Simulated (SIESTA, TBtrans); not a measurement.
# 5 atomic layers of ZnSe(001), Se-terminated, between Fe(100) leads (relaxed at zero bias, lead layers held): electron transport, part 4 of 4

A study of how the conductance of 5 atomic layers of ZnSe(001), Se-terminated, between Fe(100) leads (relaxed at zero bias, lead layers held) changes with the level of theory. The current runs along the third cell vector; the first and last atoms are layers of the leads.

SIESTA 5.4.2 and TBtrans 5.4.2; PBE, numerical atomic orbitals (DZP), PseudoDojo norm-conserving files converted to PSML; other levels are named step by step (the session's first sound run).

So far, conductance (G₀): step 5 (T(E) at 0 V, case PBE, DZP, periodic) 0.0662.

## (7) Transmission at zero bias, case basis SZP

This step: PBE, numerical atomic orbitals (SZP), PseudoDojo norm-conserving files converted to PSML; Hamiltonian of the periodic cell between leads' self-energies (TBtrans 5.4.2).

File TBT.fdf:

```
TS.Voltage 0 eV
TBT.HS DEV.TSHS
%block TBT.k
  12 0 0 0.0
  0 12 0 0.0
  0 0 1 0.0
%endblock TBT.k
%block TBT.Contour.line
  from -1.02 eV to 1.02 eV
  delta 0.04 eV
  method mid-rule
%endblock TBT.Contour.line
TBT.T.Bulk true
TBT.DOS.Gf true
TBT.T.Eig 0
TBT.Elecs.Eta 0.0001 eV
%include DEV.fdf
```

On the command line:

```
$ OMP_NUM_THREADS=1 mpirun -n 4 tbtrans TBT.fdf > szp.tbt0.out
```

The log of the run:

```text
[set-up: chosen lines alone; mixer, timer, moment and ruler lines and repeats of a warning are left out throughout]
                           *  WELCOME TO TBtrans  *
reinit: Reading from file TBT.fdf
reinit: System Label: DEV
tbt: Number of transport k-points = 74
tbt: Electronic temperature (reference)             =  300.0000 K
tbt: No applied bias
tbt:           >> Electrodes <<
tbt: >> Left
tbt:   Chemical shift                               =    0.000000 eV
tbt:   Electronic temperature                       =  300.000000 K
[...]
Right principal cell is perfect!
Region (15): [A]-device
  [ 13 -- 27 ]
  [ 1 -- 12 ]
  [ 13 -- 18 ]
  [ 28 -- 39 ]
  [ 21 -- 27 ]
Region (3): [TRI] device region
tbt: [memory] sum of electrode and sparse: 12.316 MB
tbt: Estimated file size of DEV.TBT_UP.nc: 7.394 MB
[...]
Currents (ensure entire Fermi function window):
Left -> Right, V [V] / I [A]:  0.00000     V /  0.00000     A
Left -> Right, V [V] / P [W]:  0.00000     V /  0.00000     W
[...]
tbt: Estimated file size of DEV.TBT_DN.nc: 7.394 MB
[...]
Currents (ensure entire Fermi function window):
Left -> Right, V [V] / I [A]:  0.00000     V /  0.00000     A
Left -> Right, V [V] / P [W]:  0.00000     V /  0.00000     W
```

Elapsed: 12 min, on 4 MPI ranks of Arm Neoverse V1, shared host; peak memory 0.27 GiB.

This step gave:

| Item | Value |
| --- | --- |
| transmission of spin up | 0.05794 |
| transmission of spin down | 0.04151 |
| open channels, spin up | 4.435 |
| open channels, spin down | 1.374 |
| conductance | 0.04616 G₀ |
| conductance per area | 2.23e13 S/m² |

Each spin. Table of transmission by energy, zero at the Fermi level:

```csv
energy (eV),up,down
-1.000,0.340,0.0399
-0.920,0.188,0.0517
-0.800,0.135,0.106
-0.720,0.122,0.118
-0.600,0.115,0.0411
-0.520,0.113,0.0314
-0.480,0.118,0.0268
-0.440,0.0950,0.0270
-0.320,0.0685,0.0982
-0.240,0.0992,0.0333
-0.200,0.113,0.0169
-0.160,0.0893,0.00869
-0.080,0.106,0.00285
-0.040,0.0561,0.00347
0.000,0.0579,0.0415
0.040,0.0702,0.0140
0.120,0.0869,0.104
0.160,0.0624,0.0779
0.240,0.0568,0.0441
0.280,0.0661,0.00851
0.320,0.0601,0.0159
0.440,0.0692,0.0328
0.520,0.0691,0.0330
0.600,0.0720,0.0292
0.720,0.0797,0.0162
0.800,0.0862,0.00759
0.920,0.100,0.0313
1.000,0.111,0.0504
```

The conductance is 0.0462 G0, 30 % under that of the case PBE, DZP, periodic. Per area that is a resistance of 0.0448 Ω µm².

## (8) The ladder of levels

This step: transmission of one junction over levels of basis, functional and code, with cost (SIESTA post-processed).

The levels are set side by side. They share one geometry, unless a row names other leads, so they differ by the settings that each row names.

Times from shared hosts. Ladder, by row:

```
             level  program  T at E_F, sum over listed spins  conductance (G0)  r.m.s. of T(E) from the first row  core-minutes, all zero-bias steps
PBE, DZP, periodic  TBtrans                           0.1184           0.06617                                  0                                330
         basis SZP  TBtrans                          0.09945           0.04616                            0.08628                              107.5
```

1e-10 stands for smaller values and for energies where a level's lead has no channel. The transmission by energy, zero at the Fermi level:

| energy (eV) | PBE, DZP, periodic | basis SZP |
| --- | --- | --- |
| -1.000 | 0.404 | 0.379 |
| -0.920 | 0.248 | 0.239 |
| -0.880 | 0.277 | 0.253 |
| -0.800 | 0.269 | 0.241 |
| -0.760 | 0.304 | 0.241 |
| -0.720 | 0.299 | 0.240 |
| -0.640 | 0.293 | 0.172 |
| -0.600 | 0.294 | 0.156 |
| -0.520 | 0.211 | 0.144 |
| -0.440 | 0.175 | 0.122 |
| -0.360 | 0.156 | 0.104 |
| -0.320 | 0.164 | 0.167 |
| -0.240 | 0.266 | 0.132 |
| -0.160 | 0.172 | 0.0980 |
| -0.120 | 0.125 | 0.0862 |
| -0.040 | 0.119 | 0.0596 |
| 0.000 | 0.118 | 0.0994 |
| 0.040 | 0.148 | 0.0843 |
| 0.120 | 0.238 | 0.190 |
| 0.160 | 0.193 | 0.140 |
| 0.240 | 0.159 | 0.101 |
| 0.320 | 0.163 | 0.0759 |
| 0.360 | 0.172 | 0.0967 |
| 0.400 | 0.235 | 0.0704 |
| 0.440 | 0.212 | 0.102 |
| 0.480 | 0.274 | 0.102 |
| 0.520 | 0.212 | 0.102 |
| 0.600 | 0.186 | 0.101 |
| 0.640 | 0.188 | 0.133 |
| 0.720 | 0.188 | 0.0959 |
| 0.800 | 0.218 | 0.0938 |
| 0.880 | 0.224 | 0.125 |
| 0.920 | 0.250 | 0.131 |
| 1.000 | 0.289 | 0.161 |

## (9) What came out

```
conductance, PBE, DZP, periodic                                                      : 0.0662 G₀
conductance, basis SZP                                                               : 0.0462 G₀
largest force component left on a free atom in the relaxation shown, at its settings : 0.0789 eV/Å
```

**Reading.** The conductance is 0.0662 G0 by PBE, DZP, periodic and spans 0.0462 (basis SZP) to 0.0662 G0 (PBE, DZP, periodic) over the 2 levels of the ladder counted here; side tests aren't counted. So the choice matters moderately. In the case PBE, DZP, periodic the junction passes 2.3 % of what the lead's channels allow. Its spin polarisation (up − down)/(up + down) at the Fermi level is 85 %, and it runs from 31 to 85 % within 0.08 eV. Among rungs that give a conductance the cost spans 107 to 330 core-minutes on shared hosts, where costs within about 30 % count as alike and the number of cycles enters too; no other level comes within 10 % of the conductance by PBE, DZP, periodic. In the case basis SZP T(E), summed over spins, doesn't run one way near the Fermi level; it lies from 0.060 to 0.16 within 0.08 eV. The transverse mesh and the energy step were not refined, so the conductance is not shown to be converged. The barrier is strained to the lead's lattice, with one termination and registry; semilocal functionals give it too small a gap. Of the session's 8 records, 1 is not shown: repeated electrode runs and relaxations, cycles of the same form as earlier ones, some side tests of settings, or summaries that rest on unsound runs.

[Logs are printed without paths, hosts, clocks, repeated set-up lines and the standing remarks that a program may print on its own settings, such as how far it seeks lower states.]

[Hosts, paths, dates, database ids (printed as entryN), source tags and the programs' standing remarks are cut or masked in the printed files.]

[The hand estimate by Mott's formula is printed only where it lies within 25 % of the full integral.]
